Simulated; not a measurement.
# A breaking trace: apex to apex contact, between Pb (111) faces with pyramids, part 5 of 7

Wanted: the geometry, energy and conductance at each step of a pull.

DFT PBE, plane waves, PAW; relaxation of a junction, electrodes held but for their tips (the session's first sound run).

So far, conductance of the junction (G₀): step 3 (the open system, displacement 0 Å) 0.369; step 5 (displacement 0.3 Å) 0.195; step 7 (displacement 0.6 Å) 0.114; step 9 (displacement 0.9 Å) 0.0617.

**10. Relaxing the junction, displacement 1.2 Å**

This step: DFT PBE, plane waves, PAW; relaxation of a junction, electrodes held but for their tips.

The electrodes are moved to a displacement of 1.2 Å, starting from the last relaxed geometry, with the added length put in thirds behind each tip atom and into one gap between the tips; the free atoms then relax.

The cell differs from the one that the last finished run ended in (c 29.831 → 30.131 Å).

Input file input.yaml:

```yaml
crystal:
  lattice:
    - [10.6702413281, 0.0, 0.0]
    - [5.3351206641, 9.2407000546, 0.0]
    - [0.0, 0.0, 30.1311490251]
  atoms:
    - { symbol: Pb, position: [0.722222222, 0.722222222, 0.0] }
    - { symbol: Pb, position: [0.722222222, 0.055555556, 0.0] }
    - { symbol: Pb, position: [0.722222222, 0.388888889, 0.0] }
    - { symbol: Pb, position: [0.055555556, 0.722222222, 0.0] }
    - { symbol: Pb, position: [0.055555556, 0.055555556, 0.0] }
    - { symbol: Pb, position: [0.055555556, 0.388888889, 0.0] }
    - { symbol: Pb, position: [0.388888889, 0.722222222, 0.0] }
    - { symbol: Pb, position: [0.388888889, 0.055555556, 0.0] }
    - { symbol: Pb, position: [0.388888889, 0.388888889, 0.0] }
    - { symbol: Pb, position: [0.833333333, 0.833333333, 0.096381052] }
    - { symbol: Pb, position: [0.833333333, 0.166666667, 0.096381052] }
    - { symbol: Pb, position: [0.833333333, 0.5, 0.096381052] }
    - { symbol: Pb, position: [0.166666667, 0.833333333, 0.096381052] }
    - { symbol: Pb, position: [0.166666667, 0.166666667, 0.096381052] }
    - { symbol: Pb, position: [0.166666667, 0.5, 0.096381052] }
    - { symbol: Pb, position: [0.5, 0.833333333, 0.096381052] }
    - { symbol: Pb, position: [0.5, 0.166666667, 0.096381052] }
    - { symbol: Pb, position: [0.5, 0.5, 0.096381052] }
    - { symbol: Pb, position: [0.944444444, 0.944444444, 0.192762104] }
    - { symbol: Pb, position: [0.944444444, 0.277777778, 0.192762104] }
    - { symbol: Pb, position: [0.944444444, 0.611111111, 0.192762104] }
    - { symbol: Pb, position: [0.277777778, 0.944444444, 0.192762104] }
    - { symbol: Pb, position: [0.277777778, 0.277777778, 0.192762104] }
    - { symbol: Pb, position: [0.277777778, 0.611111111, 0.192762104] }
    - { symbol: Pb, position: [0.611111111, 0.944444444, 0.192762104] }
    - { symbol: Pb, position: [0.611111111, 0.277777778, 0.192762104] }
    - { symbol: Pb, position: [0.611111111, 0.611111111, 0.192762104] }
    - { symbol: Pb, position: [0.393420763, 0.393420763, 0.28189899] }
    - { symbol: Pb, position: [0.713158474, 0.393420763, 0.28189899] }
    - { symbol: Pb, position: [0.393420763, 0.713158474, 0.28189899] }
    - { symbol: Pb, position: [0.5, 0.5, 0.364793813] }
    - { symbol: Pb, position: [0.5, 0.5, 0.538825134] }
    - { symbol: Pb, position: [0.606579237, 0.606579237, 0.621719957] }
    - { symbol: Pb, position: [0.286841526, 0.606579237, 0.621719957] }
    - { symbol: Pb, position: [0.606579237, 0.286841526, 0.621719957] }
    - { symbol: Pb, position: [0.388888889, 0.388888889, 0.710856843] }
    - { symbol: Pb, position: [0.388888889, 0.722222222, 0.710856843] }
    - { symbol: Pb, position: [0.388888889, 0.055555556, 0.710856843] }
    - { symbol: Pb, position: [0.722222222, 0.388888889, 0.710856843] }
    - { symbol: Pb, position: [0.722222222, 0.722222222, 0.710856843] }
    - { symbol: Pb, position: [0.722222222, 0.055555556, 0.710856843] }
    - { symbol: Pb, position: [0.055555556, 0.388888889, 0.710856843] }
    - { symbol: Pb, position: [0.055555556, 0.722222222, 0.710856843] }
    - { symbol: Pb, position: [0.055555556, 0.055555556, 0.710856843] }
    - { symbol: Pb, position: [0.5, 0.5, 0.807237895] }
    - { symbol: Pb, position: [0.5, 0.833333333, 0.807237895] }
    - { symbol: Pb, position: [0.5, 0.166666667, 0.807237895] }
    - { symbol: Pb, position: [0.833333333, 0.5, 0.807237895] }
    - { symbol: Pb, position: [0.833333333, 0.833333333, 0.807237895] }
    - { symbol: Pb, position: [0.833333333, 0.166666667, 0.807237895] }
    - { symbol: Pb, position: [0.166666667, 0.5, 0.807237895] }
    - { symbol: Pb, position: [0.166666667, 0.833333333, 0.807237895] }
    - { symbol: Pb, position: [0.166666667, 0.166666667, 0.807237895] }
    - { symbol: Pb, position: [0.611111111, 0.611111111, 0.903618948] }
    - { symbol: Pb, position: [0.611111111, 0.944444444, 0.903618948] }
    - { symbol: Pb, position: [0.611111111, 0.277777778, 0.903618948] }
    - { symbol: Pb, position: [0.944444444, 0.611111111, 0.903618948] }
    - { symbol: Pb, position: [0.944444444, 0.944444444, 0.903618948] }
    - { symbol: Pb, position: [0.944444444, 0.277777778, 0.903618948] }
    - { symbol: Pb, position: [0.277777778, 0.611111111, 0.903618948] }
    - { symbol: Pb, position: [0.277777778, 0.944444444, 0.903618948] }
    - { symbol: Pb, position: [0.277777778, 0.277777778, 0.903618948] }
kpoints:
  mp_grid: { grid: [2, 2, 1] }
scf:
  occupations: { method: fermi_dirac, width: 0.1 }
hamiltonian:
  xc: pbe
relax:
  constraints:
    - { sites: [0, 1, 2, 3, 4, 5, 6, 7, 8, 9, 10, 11, 12, 13, 14, 15, 16, 17, 18, 19, 20, 21, 22, 23, 24, 25, 26, 35, 36, 37, 38, 39, 40, 41, 42, 43, 44, 45, 46, 47, 48, 49, 50, 51, 52, 53, 54, 55, 56, 57, 58, 59, 60, 61] }
  f_tol: 0.05
  max_steps: 45
```

On the command line:

```sh
dft run input.yaml --threads 16 --pin off --max-ram 61440MiB --backend cuda --events-out ev --progress --plain --runs-dir out --max-vram 78GiB
```

Numbers of over 12 decimals in the logs are rounded to 6 here.

Log:

```text
[...]
Crystal: 62 atoms, lattice volume = 2970.946 Å³
Basis set: ecut = 420 eV, 58007 PW (Γ), exchange–correlation on 144×144×432 points (8 copies of the dense FFT grid, shifted against one another)
Bands: 521, of which v1, the nominal top of the filled ones, is band 434 counted from 1 (433 counted from 0)
Symmetry: 12 space group operations
[...]
k-points: 2 of 4
[...]
- { symbol: Pb, position: [0.055556, 0.388889, -3.5483870971448324e-10] }
    - { symbol: Pb, position: [0.388888889, 0.722222222, -3.5483870971448324e-10] }
    - { symbol: Pb, position: [0.388889, 0.055556, -3.5483870971448324e-10] }
    - { symbol: Pb, position: [0.388889, 0.388889, -3.5483870971448324e-10] }
[...]
- { symbol: Pb, position: [0.944444, 0.277778, 0.903619] }
    - { symbol: Pb, position: [0.277777778, 0.611111111, 0.903619] }
    - { symbol: Pb, position: [0.277778, 0.944444, 0.903619] }
    - { symbol: Pb, position: [0.277778, 0.277777778, 0.903619] }
[key lines of the parts left out:]
SCF converged after 4 iterations
```

Run time: 5 s. Hardware: 1 × NVIDIA GB200 with 16 threads of Arm Neoverse V2, shared host; peak memory 1.8 GiB; 11 s of CPU time.

The largest force component on a free atom ends at 0.028 eV/Å, under the limit of 0.05. The apex atoms end 5.46 Å apart.

**11. The open system, displacement 1.2 Å**

This step: DFT PBE, plane waves, PAW; transmission of a junction between electrodes.

The transmission is computed for this geometry in the same way.

Input file input.yaml:

```yaml
crystal:
  lattice:
    - [10.6702413281, 0.0, 0.0]
    - [5.3351206641, 9.2407000546, 0.0]
    - [0.0, 0.0, 30.1311490251]
  atoms:
    - { symbol: Pb, position: [0.722222222, 0.722222222, -4.0e-10] }
    - { symbol: Pb, position: [0.722222222, 0.055555556, -4.0e-10] }
    - { symbol: Pb, position: [0.722222222, 0.388888889, -4.0e-10] }
    - { symbol: Pb, position: [0.055555556, 0.722222222, -4.0e-10] }
    - { symbol: Pb, position: [0.0555555557, 0.0555555557, -4.0e-10] }
    - { symbol: Pb, position: [0.0555555557, 0.3888888887, -4.0e-10] }
    - { symbol: Pb, position: [0.388888889, 0.722222222, -4.0e-10] }
    - { symbol: Pb, position: [0.3888888887, 0.0555555557, -4.0e-10] }
    - { symbol: Pb, position: [0.388888889, 0.388888889, -4.0e-10] }
    - { symbol: Pb, position: [0.8333333333, 0.8333333333, 0.0963810521] }
    - { symbol: Pb, position: [0.833333333, 0.166666667, 0.0963810521] }
    - { symbol: Pb, position: [0.833333333, 0.5, 0.0963810521] }
    - { symbol: Pb, position: [0.166666667, 0.833333333, 0.0963810521] }
    - { symbol: Pb, position: [0.1666666667, 0.1666666667, 0.0963810521] }
    - { symbol: Pb, position: [0.166666667, 0.5, 0.0963810521] }
    - { symbol: Pb, position: [0.5, 0.833333333, 0.0963810521] }
    - { symbol: Pb, position: [0.5, 0.166666667, 0.0963810521] }
    - { symbol: Pb, position: [0.5, 0.5, 0.0963810521] }
    - { symbol: Pb, position: [0.9444444443, 0.9444444443, 0.1927621041] }
    - { symbol: Pb, position: [0.944444444, 0.277777778, 0.1927621041] }
    - { symbol: Pb, position: [0.9444444443, 0.6111111113, 0.1927621041] }
    - { symbol: Pb, position: [0.277777778, 0.944444444, 0.1927621041] }
    - { symbol: Pb, position: [0.277777778, 0.277777778, 0.1927621041] }
    - { symbol: Pb, position: [0.277777778, 0.611111111, 0.1927621041] }
    - { symbol: Pb, position: [0.6111111113, 0.9444444443, 0.1927621041] }
    - { symbol: Pb, position: [0.611111111, 0.277777778, 0.1927621041] }
    - { symbol: Pb, position: [0.611111111, 0.611111111, 0.1927621041] }
    - { symbol: Pb, position: [0.3933741494, 0.3933741494, 0.2818428666] }
    - { symbol: Pb, position: [0.7132517011, 0.3933741494, 0.2818428666] }
    - { symbol: Pb, position: [0.3933741494, 0.7132517011, 0.2818428666] }
    - { symbol: Pb, position: [0.5, 0.5, 0.3612859654] }
    - { symbol: Pb, position: [0.5, 0.5, 0.5423329819] }
    - { symbol: Pb, position: [0.6066258506, 0.6066258506, 0.6217760806] }
    - { symbol: Pb, position: [0.2867482989, 0.6066258506, 0.6217760806] }
    - { symbol: Pb, position: [0.6066258506, 0.2867482989, 0.6217760806] }
    - { symbol: Pb, position: [0.388888889, 0.388888889, 0.7108568431] }
    - { symbol: Pb, position: [0.388888889, 0.722222222, 0.7108568431] }
    - { symbol: Pb, position: [0.3888888887, 0.0555555557, 0.7108568431] }
    - { symbol: Pb, position: [0.722222222, 0.388888889, 0.7108568431] }
    - { symbol: Pb, position: [0.722222222, 0.722222222, 0.7108568431] }
    - { symbol: Pb, position: [0.722222222, 0.055555556, 0.7108568431] }
    - { symbol: Pb, position: [0.0555555557, 0.3888888887, 0.7108568431] }
    - { symbol: Pb, position: [0.055555556, 0.722222222, 0.7108568431] }
    - { symbol: Pb, position: [0.0555555557, 0.0555555557, 0.7108568431] }
    - { symbol: Pb, position: [0.5, 0.5, 0.8072378951] }
    - { symbol: Pb, position: [0.5, 0.833333333, 0.8072378951] }
    - { symbol: Pb, position: [0.5, 0.166666667, 0.8072378951] }
    - { symbol: Pb, position: [0.833333333, 0.5, 0.8072378951] }
    - { symbol: Pb, position: [0.8333333333, 0.8333333333, 0.8072378951] }
    - { symbol: Pb, position: [0.833333333, 0.166666667, 0.8072378951] }
    - { symbol: Pb, position: [0.166666667, 0.5, 0.8072378951] }
    - { symbol: Pb, position: [0.166666667, 0.833333333, 0.8072378951] }
    - { symbol: Pb, position: [0.1666666667, 0.1666666667, 0.8072378951] }
    - { symbol: Pb, position: [0.611111111, 0.611111111, 0.9036189476] }
    - { symbol: Pb, position: [0.6111111113, 0.9444444443, 0.9036189476] }
    - { symbol: Pb, position: [0.611111111, 0.277777778, 0.9036189476] }
    - { symbol: Pb, position: [0.9444444443, 0.6111111113, 0.9036189476] }
    - { symbol: Pb, position: [0.9444444443, 0.9444444443, 0.9036189476] }
    - { symbol: Pb, position: [0.944444444, 0.277777778, 0.9036189476] }
    - { symbol: Pb, position: [0.277777778, 0.611111111, 0.9036189476] }
    - { symbol: Pb, position: [0.277777778, 0.944444444, 0.9036189476] }
    - { symbol: Pb, position: [0.277777778, 0.277777778, 0.9036189476] }
kpoints:
  mp_grid: { grid: [4, 4, 1] }
scf:
  occupations: { method: fermi_dirac, width: 0.1 }
hamiltonian:
  xc: pbe
output:
  transmission:
    leads: [[53, 0]]
    e_range: [-0.42, 0.42]
    de: 0.035
    kmesh: [4, 4]
  write_potential: true
  write_density: true
  volumetric_format: npy
```

Log:

```text
[...]
Crystal: 62 atoms, lattice volume = 2970.946 Å³
Basis set: ecut = 420 eV, 58007 PW (Γ)
Bands: 521, of which v1, the nominal top of the filled ones, is band 434 counted from 1 (433 counted from 0)
Symmetry: 12 space group operations
[...]
k-points: 4 of 16
[...]
transmission: 152 of 152 steps passed
[...]
SCF converged after 8 iterations
[...]
--- Transmission ---
  basis      : 859 plane waves across, 38 finite elements along
  points     : 4, standing for a mesh of 4 x 4
  on the GPU : 4 of these points
[...]
filled         : 7.8 meV under the level at which it is neutral
    channels       : 1.206250e1 a spin
[...]
junction   : crystal 0 to crystal 0, -1.45 to 25.78 Å
    transmission   : 3.287610e-2 a spin
[...]
resistance     : 3.8568e-1 Ω µm² beyond half of each lead's own
```

Wall time 2.8 min (1 × NVIDIA GB200 with 16 threads); peak memory 10 GiB.

The transmission, one spin by energy, zero at the Fermi level:

energy (eV), transmission, one spin and a bar from the least value:
```
   -0.420     0.0341 #####
   -0.385     0.0346 ######
   -0.350     0.0350 ######
   -0.315     0.0351 ######
   -0.280     0.0340 #####
   -0.245     0.0333 ####
   -0.210     0.0328 ###
   -0.175     0.0312 #
   -0.140     0.0306 
   -0.105     0.0306 
   -0.070     0.0318 ##
   -0.035     0.0335 ####
    0.000     0.0329 ###
    0.035     0.0336 ####
    0.070     0.0352 ######
    0.105     0.0355 #######
    0.140     0.0354 #######
    0.175     0.0376 ##########
    0.210     0.0389 ############
    0.245     0.0398 #############
    0.280     0.0416 ###############
    0.315     0.0441 ###################
    0.350     0.0464 ######################
    0.385     0.0493 ##########################
    0.420     0.0522 ##############################
```

The conductance is 0.0329 G₀. The conductance is 0.53 times that of the last run that gave one. The lead's Hamiltonian steps by 71.2 meV, which the program calls too much for a lead. The largest term of the program's error estimate is 44 %, from the steps of its leads' Hamiltonians or their offsets.

**12. Relaxing the junction, box 30.4 Å, displacement 1.5 Å**

This step: DFT PBE, plane waves, PAW; relaxation of a junction, electrodes held but for their tips.

The electrodes are moved to a displacement of 1.5 Å, starting from the last relaxed geometry, with the added length put in thirds behind each tip atom and into one gap between the tips; the free atoms then relax.

The cell differs from the one that the last finished run ended in (c 30.131 → 30.431 Å).

Input file input.yaml:

```yaml
crystal:
  lattice:
    - [10.6702413281, 0.0, 0.0]
    - [5.3351206641, 9.2407000546, 0.0]
    - [0.0, 0.0, 30.4311490251]
  atoms:
    - { symbol: Pb, position: [0.722222222, 0.722222222, 0.0] }
    - { symbol: Pb, position: [0.722222222, 0.055555556, 0.0] }
    - { symbol: Pb, position: [0.722222222, 0.388888889, 0.0] }
    - { symbol: Pb, position: [0.055555556, 0.722222222, 0.0] }
    - { symbol: Pb, position: [0.055555556, 0.055555556, 0.0] }
    - { symbol: Pb, position: [0.055555556, 0.388888889, 0.0] }
    - { symbol: Pb, position: [0.388888889, 0.722222222, 0.0] }
    - { symbol: Pb, position: [0.388888889, 0.055555556, 0.0] }
    - { symbol: Pb, position: [0.388888889, 0.388888889, 0.0] }
    - { symbol: Pb, position: [0.833333333, 0.833333333, 0.095430897] }
    - { symbol: Pb, position: [0.833333333, 0.166666667, 0.095430897] }
    - { symbol: Pb, position: [0.833333333, 0.5, 0.095430897] }
    - { symbol: Pb, position: [0.166666667, 0.833333333, 0.095430897] }
    - { symbol: Pb, position: [0.166666667, 0.166666667, 0.095430897] }
    - { symbol: Pb, position: [0.166666667, 0.5, 0.095430897] }
    - { symbol: Pb, position: [0.5, 0.833333333, 0.095430897] }
    - { symbol: Pb, position: [0.5, 0.166666667, 0.095430897] }
    - { symbol: Pb, position: [0.5, 0.5, 0.095430897] }
    - { symbol: Pb, position: [0.944444444, 0.944444444, 0.190861794] }
    - { symbol: Pb, position: [0.944444444, 0.277777778, 0.190861794] }
    - { symbol: Pb, position: [0.944444444, 0.611111111, 0.190861794] }
    - { symbol: Pb, position: [0.277777778, 0.944444444, 0.190861794] }
    - { symbol: Pb, position: [0.277777778, 0.277777778, 0.190861794] }
    - { symbol: Pb, position: [0.277777778, 0.611111111, 0.190861794] }
    - { symbol: Pb, position: [0.611111111, 0.944444444, 0.190861794] }
    - { symbol: Pb, position: [0.611111111, 0.277777778, 0.190861794] }
    - { symbol: Pb, position: [0.611111111, 0.611111111, 0.190861794] }
    - { symbol: Pb, position: [0.393374149, 0.393374149, 0.27906437] }
    - { symbol: Pb, position: [0.713251701, 0.393374149, 0.27906437] }
    - { symbol: Pb, position: [0.393374149, 0.713251701, 0.27906437] }
    - { symbol: Pb, position: [0.5, 0.5, 0.361010399] }
    - { symbol: Pb, position: [0.5, 0.5, 0.543558703] }
    - { symbol: Pb, position: [0.606625851, 0.606625851, 0.625504733] }
    - { symbol: Pb, position: [0.286748299, 0.606625851, 0.625504733] }
    - { symbol: Pb, position: [0.606625851, 0.286748299, 0.625504733] }
    - { symbol: Pb, position: [0.388888889, 0.388888889, 0.713707309] }
    - { symbol: Pb, position: [0.388888889, 0.722222222, 0.713707309] }
    - { symbol: Pb, position: [0.388888889, 0.055555556, 0.713707309] }
    - { symbol: Pb, position: [0.722222222, 0.388888889, 0.713707309] }
    - { symbol: Pb, position: [0.722222222, 0.722222222, 0.713707309] }
    - { symbol: Pb, position: [0.722222222, 0.055555556, 0.713707309] }
    - { symbol: Pb, position: [0.055555556, 0.388888889, 0.713707309] }
    - { symbol: Pb, position: [0.055555556, 0.722222222, 0.713707309] }
    - { symbol: Pb, position: [0.055555556, 0.055555556, 0.713707309] }
    - { symbol: Pb, position: [0.5, 0.5, 0.809138206] }
    - { symbol: Pb, position: [0.5, 0.833333333, 0.809138206] }
    - { symbol: Pb, position: [0.5, 0.166666667, 0.809138206] }
    - { symbol: Pb, position: [0.833333333, 0.5, 0.809138206] }
    - { symbol: Pb, position: [0.833333333, 0.833333333, 0.809138206] }
    - { symbol: Pb, position: [0.833333333, 0.166666667, 0.809138206] }
    - { symbol: Pb, position: [0.166666667, 0.5, 0.809138206] }
    - { symbol: Pb, position: [0.166666667, 0.833333333, 0.809138206] }
    - { symbol: Pb, position: [0.166666667, 0.166666667, 0.809138206] }
    - { symbol: Pb, position: [0.611111111, 0.611111111, 0.904569103] }
    - { symbol: Pb, position: [0.611111111, 0.944444444, 0.904569103] }
    - { symbol: Pb, position: [0.611111111, 0.277777778, 0.904569103] }
    - { symbol: Pb, position: [0.944444444, 0.611111111, 0.904569103] }
    - { symbol: Pb, position: [0.944444444, 0.944444444, 0.904569103] }
    - { symbol: Pb, position: [0.944444444, 0.277777778, 0.904569103] }
    - { symbol: Pb, position: [0.277777778, 0.611111111, 0.904569103] }
    - { symbol: Pb, position: [0.277777778, 0.944444444, 0.904569103] }
    - { symbol: Pb, position: [0.277777778, 0.277777778, 0.904569103] }
kpoints:
  mp_grid: { grid: [2, 2, 1] }
scf:
  occupations: { method: fermi_dirac, width: 0.1 }
hamiltonian:
  xc: pbe
relax:
  constraints:
    - { sites: [0, 1, 2, 3, 4, 5, 6, 7, 8, 9, 10, 11, 12, 13, 14, 15, 16, 17, 18, 19, 20, 21, 22, 23, 24, 25, 26, 35, 36, 37, 38, 39, 40, 41, 42, 43, 44, 45, 46, 47, 48, 49, 50, 51, 52, 53, 54, 55, 56, 57, 58, 59, 60, 61] }
  f_tol: 0.05
  max_steps: 45
```

Log:

```text
[...]
Crystal: 62 atoms, lattice volume = 3000.526 Å³
Basis set: ecut = 420 eV, 58595 PW (Γ), exchange–correlation on 144×144×432 points (8 copies of the dense FFT grid, shifted against one another)
Bands: 521, of which v1, the nominal top of the filled ones, is band 434 counted from 1 (433 counted from 0)
Symmetry: 12 space group operations
[...]
k-points: 2 of 4
[...]
- { symbol: Pb, position: [0.388888889, 0.722222, -1.612905004448024e-11] }
    - { symbol: Pb, position: [0.388889, 0.055556, -1.612905004448024e-11] }
    - { symbol: Pb, position: [0.388889, 0.388889, -1.612905004448024e-11] }
    - { symbol: Pb, position: [0.833333, 0.833333, 0.095431] }
[...]
- { symbol: Pb, position: [0.944444, 0.277777778, 0.904569] }
    - { symbol: Pb, position: [0.277777778, 0.611111, 0.904569] }
    - { symbol: Pb, position: [0.277778, 0.944444444, 0.904569] }
    - { symbol: Pb, position: [0.277778, 0.277777778, 0.904569] }
[key lines of the parts left out:]
SCF converged after 4 iterations
```

Run time: 6 s. Hardware: 1 × NVIDIA GB200 with 16 threads; peak memory 1.8 GiB.

The largest force component on a free atom ends at 0.028 eV/Å, under the limit of 0.05. The apex atoms end 5.76 Å apart.

[end of part 5 of 7]

[Logs are printed without paths, hosts, clocks, repeated set-up lines and the standing remarks that a program may print on its own settings, such as how far it seeks lower states.]

[Hosts, paths, dates, database ids (printed as entryN), source tags and the programs' standing remarks are cut or masked in the printed files.]
